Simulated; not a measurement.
**Angle-resolved view of ZrS2 on MoS2**

Wanted: the spectral function of ZrS2 on MoS2 in each sheet's zone.

Main program and level: unnamed code; DFT, PBE, plane-wave PAW, default files, scalar-relativistic, in the first sound run; inputs show where later runs differ.

**1. Set-up**

The cell holds 21 atoms: 14 S, 3 Zr and 4 Mo. Cell: a = 6.304 Å, b = 6.304 Å, c = 23.147 Å, α = 90.0°, β = 90.0°, γ = 120.0°. It derives from ZrS2 and MoS2. How the cell was made: stack; lower: MoS2; upper: ZrS2; cells lower: 4; cells upper: 3; strain percent: 0.26. Regions: upper, 9 atoms (6 S and 3 Zr); lower, 12 atoms (8 S and 4 Mo). Vacuum lies along c.

**2. Relaxing the atoms**

The cut or typed positions aren't at rest, and spectra shift with geometry, so the relaxation comes first. A dipole correction cancels the field between unlike faces. A dispersion term is on, which sets the spacing of the sheets.

Contents of input.yaml:

```yaml
crystal:
  lattice:
    - [6.3036713852, 0.0, 0.0]
    - [-3.1518356926, 5.4591395567, 0.0]
    - [0.0, 0.0, 23.1467899919]
  atoms:
    - { symbol: S, position: [0.333333333, 0.333333334, 0.697582256] }
    - { symbol: S, position: [0.666666667, 0.0, 0.697582256] }
    - { symbol: S, position: [1.0, 0.666666667, 0.697582256] }
    - { symbol: Zr, position: [0.0, 0.0, 0.634600738] }
    - { symbol: Zr, position: [0.333333333, 0.666666667, 0.634600738] }
    - { symbol: Zr, position: [0.666666667, 0.333333333, 0.634600738] }
    - { symbol: S, position: [0.333333333, 1.0, 0.571619219] }
    - { symbol: S, position: [0.666666667, 0.666666666, 0.571619219] }
    - { symbol: S, position: [1.0, 0.333333333, 0.571619219] }
    - { symbol: S, position: [0.0, 0.0, 0.435531234] }
    - { symbol: S, position: [0.0, 0.5, 0.435531234] }
    - { symbol: S, position: [0.5, 0.0, 0.435531234] }
    - { symbol: S, position: [0.5, 0.5, 0.435531234] }
    - { symbol: Mo, position: [0.333333334, 0.166666666, 0.368841641] }
    - { symbol: Mo, position: [0.333333334, 0.666666666, 0.368841641] }
    - { symbol: Mo, position: [0.833333334, 0.166666666, 0.368841641] }
    - { symbol: Mo, position: [0.833333334, 0.666666666, 0.368841641] }
    - { symbol: S, position: [0.0, 0.0, 0.302417744] }
    - { symbol: S, position: [0.0, 0.5, 0.302417744] }
    - { symbol: S, position: [0.5, 0.0, 0.302417744] }
    - { symbol: S, position: [0.5, 0.5, 0.302417744] }
kpoints:
  mp_grid: { grid: [6, 6, 1] }
scf:
  occupations: { method: fermi_dirac, width: 0.02 }
  n_extra_bands: 16
hamiltonian:
  xc: pbe
  pseudopotentials: { kind: paw }
  dispersion: d3bj
output:
  forces: true
  write_potential: true
  volumetric_format: []
efield:
  axis: 3
  dipole_correction: true
relax:
  f_tol: 0.03
  max_steps: 45
```

Started as:

```console
$ dft run input.yaml --threads 4 --pin off --max-ram 14336MiB --backend cpu --events-out ev --progress --plain --runs-dir out
```

Numbers of over 12 decimals in the logs are rounded to 6 here.

Output:

```text
scf.n_extra_bands = 16 over 88 filled bands (N_el = 176.0): the run solves 104 bands
Engine: dft, aarch64-unknown-linux-gnu
Pseudopotentials: kind: paw
Pseudopotential: S, paw, valence charge 6, recommended cutoff 420 eV (normal), S.paw
Pseudopotential: Zr, paw, valence charge 12, recommended cutoff 420 eV (normal), Zr.paw
Pseudopotential: Mo, paw, valence charge 14, recommended cutoff 420 eV (normal), Mo.paw
Functional definition: PBE
  parameter kappa = 0.804
  parameter beta = 0.066725
  exchange = pbe_x(kappa = kappa, mu = beta*pi^2/3)
  correlation = pbe_c(beta = beta)
Crystal: 21 atoms, lattice volume = 796.542 Å³
Basis set: ecut = 420 eV, 15569 PW (Γ), exchange–correlation on 90×90×320 points (8 copies of the dense FFT grid, shifted against one another)
Bands: 104, of which v1, the nominal top of the filled ones, is band 88 counted from 1 (87 counted from 0)
Symmetry: 3 space group operations
Space group: P3 (ITA 143), of the structure as read, at distance tolerance 9.3e-5 Å
k-points: 8 of 36 (time reversal used)
Non-local potential: S, projectors of the file, l = 0: 2, l = 1: 2, l = 2: 2
Non-local potential: Zr, projectors of the file, l = 0: 3, l = 1: 2, l = 2: 2, l = 3: 2
Non-local potential: Mo, projectors of the file, l = 0: 3, l = 1: 2, l = 2: 2, l = 3: 1
PAW form: soft (Blöchl's): semilocal exchange-correlation on the pseudo side does not see the compensation charge
PAW one-centre angular grid: S, 110 points (default); XC on 64 Gauss nodes
PAW one-centre angular grid: Zr, 590 points (default); XC on 64 Gauss nodes
PAW one-centre angular grid: Mo, 590 points (default); XC on 64 Gauss nodes
Initial density: superposition of atomic densities (neutral atoms: chi_scale 0, normalization atom), corrected by the library's trained network
Initial wavefunctions: pseudopotential atomic-orbital guess
Functional: x = pbe(κ = 0.804, μ = 0.219515), c = pbe(β = 0.066725)
SCF iter   1: F=—  HF=-45035.942909 eV  |F-HF|=—  |Δ(HF+E_count)|=         —  Δρ=3.25e-3  dr2=2.74e-1  ethr=1.77e-3  p=-0.109 e·Å  D=-2.47e-2 V/Å  ΔV_dip=0.57 eV  dr2_dipole=7.30e-2  V_vac-E_F(+/−)=5.76/5.19 eV  ⟨swp⟩=8.0  Hψ=3472  notcnv=0  defer=5
efield: sawtooth ramp at fractional position 0.9500 (placed from the atoms, in the widest stretch of the axis that holds none; the zero of the levels goes with the place), width 0.1000; the density the first Hamiltonian is built on has a dipole p = -0.109 e·Å; the dipole correction subtracts the counter field D = -2.47e-2 V/Å, which shifts the + side's vacuum level by +0.57 eV against the − side's; the planar-averaged density in the ramp window peaks in size at 5.9e-5 e/Å³
preconditioner: auto → Resta (q_TF=auto, 2.121 Å⁻¹)  ε∞=4.9  [insulator: Δε(μ)=1.075 eV  Ē_g=7.338 eV  σ=0.020 eV  W_gap=1.00  n_scr=122 (ndim 8)  ℏωp=14.4 eV  f_vac=0.466  D(μ)=0.00/eV (n_scr^D=0)  ε∞_Penn≈4.9  vacuum switching on, ρ_ref=3.9e-3 e/Å³]
SCF iter   2: F=—  HF=-45035.930037 eV  |F-HF|=—  |Δ(HF+E_count)|=   1.29e-2  Δρ=2.15e-3  dr2=6.84e-2  ethr=1.55e-4  p=-0.036 e·Å  D=-8.24e-3 V/Å  ΔV_dip=0.19 eV  dr2_dipole=4.05e-4  V_vac-E_F(+/−)=5.66/5.47 eV  ⟨swp⟩=2.8  Hψ=1389  notcnv=0  defer=67
SCF iter   3: F=—  HF=-45035.927233 eV  |F-HF|=—  |Δ(HF+E_count)|=   2.80e-3  Δρ=1.08e-3  dr2=2.31e-2  ethr=3.89e-5  p=-0.047 e·Å  D=-1.07e-2 V/Å  ΔV_dip=0.25 eV  dr2_dipole=4.63e-3  V_vac-E_F(+/−)=5.67/5.43 eV  ⟨swp⟩=2.4  Hψ=1190  notcnv=0  defer=70
SCF iter   4: F=—  HF=-45035.926102 eV  |F-HF|=—  |Δ(HF+E_count)|=   1.13e-3  Δρ=4.49e-4  dr2=5.03e-3  ethr=1.31e-5  p=-0.030 e·Å  D=-6.91e-3 V/Å  ΔV_dip=0.16 eV  dr2_dipole=8.45e-4  V_vac-E_F(+/−)=5.63/5.47 eV  ⟨swp⟩=2.4  Hψ=1188  notcnv=0  defer=70
SCF iter   5: F=—  HF=-45035.924604 eV  |F-HF|=—  |Δ(HF+E_count)|=   1.50e-3  Δρ=2.28e-4  dr2=1.44e-3  ethr=2.86e-6  p=-0.019 e·Å  D=-4.32e-3 V/Å  ΔV_dip=0.10 eV  dr2_dipole=4.79e-8  V_vac-E_F(+/−)=5.62/5.52 eV  ⟨swp⟩=2.0  Hψ=1306  notcnv=0  defer=70
SCF iter   6: F=—  HF=-45035.924352 eV  |F-HF|=—  |Δ(HF+E_count)|=   2.52e-4  Δρ=9.42e-5  dr2=1.38e-4  ethr=8.21e-7  p=-0.018 e·Å  D=-3.99e-3 V/Å  ΔV_dip=0.09 eV  dr2_dipole=4.18e-6  V_vac-E_F(+/−)=5.61/5.52 eV  ⟨swp⟩=2.0  Hψ=1148  notcnv=0  defer=70
SCF iter   7: F=—  HF=-45035.924357 eV  |F-HF|=—  |Δ(HF+E_count)|=   4.46e-6  Δρ=6.75e-5  dr2=7.16e-5  ethr=7.83e-8  p=-0.017 e·Å  D=-3.85e-3 V/Å  ΔV_dip=0.09 eV  dr2_dipole=5.02e-7  V_vac-E_F(+/−)=5.61/5.52 eV  ⟨swp⟩=2.6  Hψ=1140  notcnv=0  defer=70
SCF iter   8: F=-45035.924360 eV  HF=-45035.924357 eV  |F-HF|=2.51e-6  |Δ(HF+E_count)|=   1.92e-7  Δρ=2.19e-5  dr2=3.81e-6  ethr=1.28e-8  p=-0.017 e·Å  D=-3.79e-3 V/Å  ΔV_dip=0.09 eV  dr2_dipole=1.24e-7  V_vac-E_F(+/−)=5.61/5.52 eV  ⟨swp⟩=10.6  Hψ=7637  notcnv=0
SCF 1 converged in 8 iterations: F = -45035.924360 eV  dr2 = 3.81e-6
  greatest PAW one-centre occupation: 0.998 electrons in one spin orbital (limit 2), on the Mo atom at site 14 (counted from 0), in its partial waves of l = 0
relax step   1: F+E_penalty+E_count = -45035.92435953 eV  Δ(F+E_penalty+E_count) = +0.000e0 eV  max|allowed force component| = 5.907e-1 eV/Å  Δτ_max = 0.0000 Å  (8 SCF iters, dr2 threshold 2.25e-5 eV, accepted)
Initial density: handed on by an earlier stage of this run
Initial wavefunctions: those handed on with the density
iter 1 solved again at ethr=1.91e-5 eV; its pass at ethr=3.10e-3 eV (dr2=3.35e-2 eV) is discarded
SCF iter   1: F=—  HF=-45035.979499 eV  |F-HF|=—  |Δ(HF+E_count)|=         —  Δρ=1.76e-3  dr2=3.41e-2  ethr=1.91e-5  p=-0.017 e·Å  D=-3.79e-3 V/Å  ΔV_dip=0.09 eV  dr2_dipole=3.04e-4  V_vac-E_F(+/−)=5.64/5.56 eV  ⟨swp⟩=2.4  Hψ=2430  notcnv=0  defer=82
efield: sawtooth ramp at fractional position 0.9500 (handed on by an earlier solve), width 0.1000; the density the first Hamiltonian is built on has a dipole p = -0.017 e·Å; the dipole correction subtracts the counter field D = -3.79e-3 V/Å, which shifts the + side's vacuum level by +0.09 eV against the − side's; the planar-averaged density in the ramp window peaks in size at 3.0e-6 e/Å³
preconditioner: auto → Resta (q_TF=auto, 2.121 Å⁻¹)  ε∞=4.9  [insulator: Δε(μ)=0.622 eV  Ē_g=7.297 eV  σ=0.020 eV  W_gap=1.00  n_scr=122 (ndim 8)  ℏωp=14.4 eV  f_vac=0.464  D(μ)=0.00/eV (n_scr^D=0)  ε∞_Penn≈4.9  vacuum switching on, ρ_ref=3.9e-3 e/Å³]
SCF iter   2: F=—  HF=-45035.975030 eV  |F-HF|=—  |Δ(HF+E_count)|=   4.47e-3  Δρ=9.55e-4  dr2=1.10e-2  ethr=1.91e-5  p=-0.023 e·Å  D=-5.13e-3 V/Å  ΔV_dip=0.12 eV  dr2_dipole=1.15e-4  V_vac-E_F(+/−)=5.68/5.57 eV  ⟨swp⟩=2.4  Hψ=1158  notcnv=0  defer=82
[...]
efield: sawtooth ramp at fractional position 0.9500 (handed on by an earlier solve), width 0.1000; the density the first Hamiltonian is built on has a dipole p = -0.019 e·Å; the dipole correction subtracts the counter field D = -4.32e-3 V/Å, which shifts the + side's vacuum level by +0.10 eV against the − side's; the planar-averaged density in the ramp window peaks in size at 3.3e-6 e/Å³
preconditioner: auto → Resta (q_TF=auto, 2.121 Å⁻¹)  ε∞=4.9  [insulator: Δε(μ)=0.623 eV  Ē_g=7.306 eV  σ=0.020 eV  W_gap=1.00  n_scr=122 (ndim 8)  ℏωp=14.4 eV  f_vac=0.464  D(μ)=0.00/eV (n_scr^D=0)  ε∞_Penn≈4.9  vacuum switching on, ρ_ref=3.9e-3 e/Å³]
SCF iter   2: F=—  HF=-45035.982610 eV  |F-HF|=—  |Δ(HF+E_count)|=   1.05e-3  Δρ=5.19e-4  dr2=1.76e-3  ethr=4.39e-6  p=-0.017 e·Å  D=-3.92e-3 V/Å  ΔV_dip=0.09 eV  dr2_dipole=5.57e-6  V_vac-E_F(+/−)=5.64/5.55 eV  ⟨swp⟩=2.0  Hψ=1238  notcnv=0  defer=82
SCF iter   3: F=—  HF=-45035.982444 eV  |F-HF|=—  |Δ(HF+E_count)|=   1.66e-4  Δρ=2.76e-4  dr2=5.80e-4  ethr=1.00e-6  p=-0.018 e·Å  D=-4.15e-3 V/Å  ΔV_dip=0.10 eV  dr2_dipole=3.81e-6  V_vac-E_F(+/−)=5.65/5.55 eV  ⟨swp⟩=2.0  Hψ=1104  notcnv=0  defer=82
SCF iter   4: F=—  HF=-45035.982436 eV  |F-HF|=—  |Δ(HF+E_count)|=   7.63e-6  Δρ=5.15e-5  dr2=9.40e-5  ethr=3.30e-7  p=-0.020 e·Å  D=-4.58e-3 V/Å  ΔV_dip=0.11 eV  dr2_dipole=2.51e-5  V_vac-E_F(+/−)=5.65/5.55 eV  ⟨swp⟩=2.0  Hψ=1129  notcnv=0  defer=82
SCF iter   5: F=—  HF=-45035.981999 eV  |F-HF|=—  |Δ(HF+E_count)|=   4.37e-4  Δρ=2.54e-5  dr2=1.26e-5  ethr=5.34e-8  p=-0.019 e·Å  D=-4.28e-3 V/Å  ΔV_dip=0.10 eV  dr2_dipole=2.91e-6  V_vac-E_F(+/−)=5.65/5.55 eV  ⟨swp⟩=2.6  Hψ=1200  notcnv=0  defer=82
SCF iter   6: F=—  HF=-45035.981999 eV  |F-HF|=—  |Δ(HF+E_count)|=   3.91e-7  Δρ=2.05e-5  dr2=8.57e-6  ethr=7.19e-9  p=-0.019 e·Å  D=-4.35e-3 V/Å  ΔV_dip=0.10 eV  dr2_dipole=1.19e-7  V_vac-E_F(+/−)=5.65/5.55 eV  ⟨swp⟩=2.9  Hψ=1296  notcnv=0  defer=82
SCF iter   7: F=—  HF=-45035.981998 eV  |F-HF|=—  |Δ(HF+E_count)|=   7.47e-7  Δρ=4.87e-6  dr2=2.96e-7  ethr=4.87e-9  p=-0.019 e·Å  D=-4.37e-3 V/Å  ΔV_dip=0.10 eV  dr2_dipole=2.59e-8  V_vac-E_F(+/−)=5.65/5.55 eV  ⟨swp⟩=2.0  Hψ=1110  notcnv=0  defer=82
SCF iter   8: F=-45035.981998 eV  HF=-45035.981999 eV  |F-HF|=2.73e-8  |Δ(HF+E_count)|=   6.30e-8  Δρ=1.63e-6  dr2=6.62e-8  ethr=5.68e-11  p=-0.019 e·Å  D=-4.36e-3 V/Å  ΔV_dip=0.10 eV  dr2_dipole=1.00e-10  V_vac-E_F(+/−)=5.65/5.55 eV  ⟨swp⟩=10.5  Hψ=6430  notcnv=0
SCF 5 converged in 8 iterations: F = -45035.981998 eV  dr2 = 6.62e-8
relax step   5: F+E_penalty+E_count = -45035.98199848 eV  Δ(F+E_penalty+E_count) = -1.099e-3 eV  max|allowed force component| = 3.752e-3 eV/Å  Δτ_max = 0.0233 Å  (8 SCF iters, accepted)
NSCF: frozen V_eff on 8 k-points
the band table was solved once a step of the walk had ended and its energy, with any forces and stress, was formed, with the checks that follow a solve (4499 applications of the Hamiltonian). They found nothing against the state; the energy, forces and stress were not computed again (output.eigenvalues in the input reference)
SCF converged after 8 iterations
Free energy (F): -45035.981998 eV
Harris-Foulkes:  -45035.981999 eV  (|F-HF|=2.73e-8)
Internal energy: -45035.981998 eV  (E = F + TS)
E sigma→0 (E₀):  -45035.981998 eV
Entropy (-TS):   -0.000000 eV (-0.000 meV/atom)
Fermi energy:    2.169009 eV
Dipole field:    D = -0.004371 V/Å  (p = -0.019241 e·Å, saw-weighted, corrected)
Work function:   Φ+ = 5.6548 eV   Φ− = 5.5537 eV
Levels:          The Fermi level and band energies are counted from a zero that moves with the ramp; work functions are not
--- Per-component energies (eV) ---
  E_band       = -2394.931418
  E_kinetic    = 4267.902184
  E_local      = -96229.534575  (includes V_loc(G=0)·N_el)
  E_nonlocal   = 1200.720691
  E_hartree    = 45985.021860
  E_xc         = -2585.882822
  E_vxc        = -2722.493664  (∫ρ·V_xc dr)
  E_paw        = -30067.845112  (= ΣΔE_a)
  E_vpaw       = -881.236392  (= ΣTr[D̂ρ^β])
  E_aug_tail   = 0.000236  (compensation charges beyond the density's cutoff)
  E_efield     = 0.000042  (sawtooth field / dipole correction)
  E_vefield    = -0.398865  (∫n·V_field dr)
  E_ewald      = 32400.661910
  E_disp       = -7.026414  (pairwise vdW)
  E_smearing   = -0.000000  (= −TS)
  E_closure    = 0.000000  (closes the sum)
  Σ components = -45035.981998   (vs F -45035.981998, Δ=0.00e0)
--- Forces (eV/Å), atoms counted from 1 ---
  atom   1  S     -0.00017065    -0.00033555    -0.00049346
  atom   2  S      0.00037592     0.00001999    -0.00049346
  atom   3  S     -0.00020527     0.00031556    -0.00049346
  atom   4  Zr     0.00000000     0.00000000    -0.00173688
  atom   5  Zr    -0.00000000     0.00000000    -0.00374938
  atom   6  Zr     0.00000000    -0.00000000    -0.00316125
  atom   7  S     -0.00198000    -0.00013321     0.00020184
  atom   8  S      0.00087463     0.00178134     0.00020184
  atom   9  S      0.00110536    -0.00164812     0.00020184
  atom  10  S      0.00000000    -0.00000000     0.00077992
  atom  11  S      0.00024482     0.00019631     0.00000799
  atom  12  S      0.00004760    -0.00031017     0.00000799
  atom  13  S     -0.00029242     0.00011387     0.00000799
  atom  14  Mo    -0.00074732     0.00040270    -0.00046994
  atom  15  Mo    -0.00000000    -0.00000000    -0.00016133
  atom  16  Mo     0.00002491    -0.00084855    -0.00046994
  atom  17  Mo     0.00072241     0.00044585    -0.00046994
  atom  18  S      0.00000000    -0.00000000     0.00357061
  atom  19  S      0.00032438     0.00080914     0.00225664
  atom  20  S      0.00053855    -0.00068549     0.00225664
  atom  21  S     -0.00086293    -0.00012365     0.00225664
  max |Σ_I F_I| component: 5.09e-5 eV/Å
--- Band table (eV; the first three rows and the last of 8) ---
  k-point 0: bands = [... 84 lower, 1.1700, 1.4062, 1.4062, 1.8652, 3.0968, 3.0968, 3.8632, 3.8726, ... 12 higher]
  k-point 1: bands = [... 84 lower, 1.1159, 1.3191, 1.3251, 1.8131, 3.2605, 3.3269, 3.5266, 3.7517, ... 12 higher]
  k-point 2: bands = [... 84 lower, 1.0786, 1.3231, 1.3267, 1.5594, 2.8848, 3.4621, 3.5419, 3.6004, ... 12 higher]
  k-point 7: bands = [... 84 lower, 1.0078, 1.0207, 1.0210, 1.8022, 2.6714, 2.6755, 2.6790, 3.5829, ... 12 higher]
--- Relaxed structure (5 steps of the walk, 5 accepted, 0 SCFs on fresh bases) ---
  F+E_penalty+E_count = -45035.98199848 eV   max|allowed force component| = 3.752e-3 eV/Å
  atoms:
    - { symbol: S, position: [0.334549, 0.334879, 0.698266] }
    - { symbol: S, position: [0.665121, -0.000329861, 0.698266] }
    - { symbol: S, position: [1.000330, 0.665451, 0.698266] }
    - { symbol: Zr, position: [3.097922589083045e-17, -7.046168334062291e-17, 0.636052] }
    - { symbol: Zr, position: [0.333333, 0.666667, 0.634330] }
    - { symbol: Zr, position: [0.666667, 0.333333, 0.634804] }
    - { symbol: S, position: [0.331799, 1.000359, 0.572070] }
    - { symbol: S, position: [0.668560, 0.668201, 0.572070] }
    - { symbol: S, position: [0.999641, 0.331440, 0.572070] }
    - { symbol: S, position: [3.09792258908302e-17, -7.046168334062304e-17, 0.436467] }
    - { symbol: S, position: [-9.341809085489094e-5, 0.501504, 0.436126] }
    - { symbol: S, position: [0.501598, 9.34180908549136e-5, 0.436126] }
    - { symbol: S, position: [0.498496, 0.498402, 0.436126] }
    - { symbol: Mo, position: [0.333170, 0.165796, 0.368576] }
    - { symbol: Mo, position: [0.333333, 0.666667, 0.368550] }
    - { symbol: Mo, position: [0.834204, 0.167375, 0.368576] }
    - { symbol: Mo, position: [0.832625, 0.666830, 0.368576] }
    - { symbol: S, position: [3.09792258908302e-17, -7.046168334062304e-17, 0.300823] }
    - { symbol: S, position: [-5.0454695601664934e-5, 0.500637, 0.300810] }
    - { symbol: S, position: [0.500687, 5.0454695601656755e-5, 0.300810] }
    - { symbol: S, position: [0.499363, 0.499313, 0.300810] }
```

Run time: 2.5 min. Hardware: 4 threads of Arm Neoverse N1, shared host; peak memory 2.1 GiB.

The steps of the relaxation:

| step | energy less that of the first step (eV) | largest force component (eV/Å) |
| --- | --- | --- |
| 1 | 0.0000 | 0.5907 |
| 2 | -0.0484 | 0.2129 |
| 3 | -0.0565 | 0.0331 |
| 4 | -0.0565 | 0.0323 |
| 5 | -0.0576 | 0.0038 |

Forces are held to the 3 operations that the run works with; a distortion that breaks them can't arise in this run.

The atoms that moved most (Å):

| atom | dx | dy | dz | length |
| --- | --- | --- | --- | --- |
| S20 | 0.004 | 0.000 | -0.037 | 0.037 |
| S21 | -0.002 | -0.004 | -0.037 | 0.037 |
| S19 | -0.002 | 0.003 | -0.037 | 0.037 |
| S18 | 0.000 | 0.000 | -0.037 | 0.037 |
| Zr4 | 0.000 | 0.000 | 0.034 | 0.034 |
| S10 | 0.000 | 0.000 | 0.022 | 0.022 |
| S3 | 0.006 | -0.007 | 0.016 | 0.018 |
| S2 | -0.009 | -0.002 | 0.016 | 0.018 |

This step gave:

```yaml
free_energy: -45035.9820 eV
fermi_energy: 2.169 eV
symmetry_operations: 3
gap_on_the_k_mesh: 0.6211 eV
ionisation_potential_upper_face: 5.958 eV
upper_vacuum_level_less_the_lowest_empty_level_kohn_sham_affinity: 5.337 eV
ionisation_potential_lower_face: 5.857 eV
```

The relaxation ends 2.7 meV an atom lower, with a largest force component of 0.0038 eV/Å.

[end of part 1 of 5]

[Logs are printed without paths, hosts, clocks, repeated set-up lines and the standing remarks that a program may print on its own settings, such as how far it seeks lower states.]

[Hosts, paths, dates, database ids (printed as entryN), source tags and the programs' standing remarks are cut or masked in the printed files.]

[Maps of the electrostatic potential energy from the program leave out the sawtooth potential of an applied field or a dipole correction, so their vacuum need not be flat; work functions include it.]
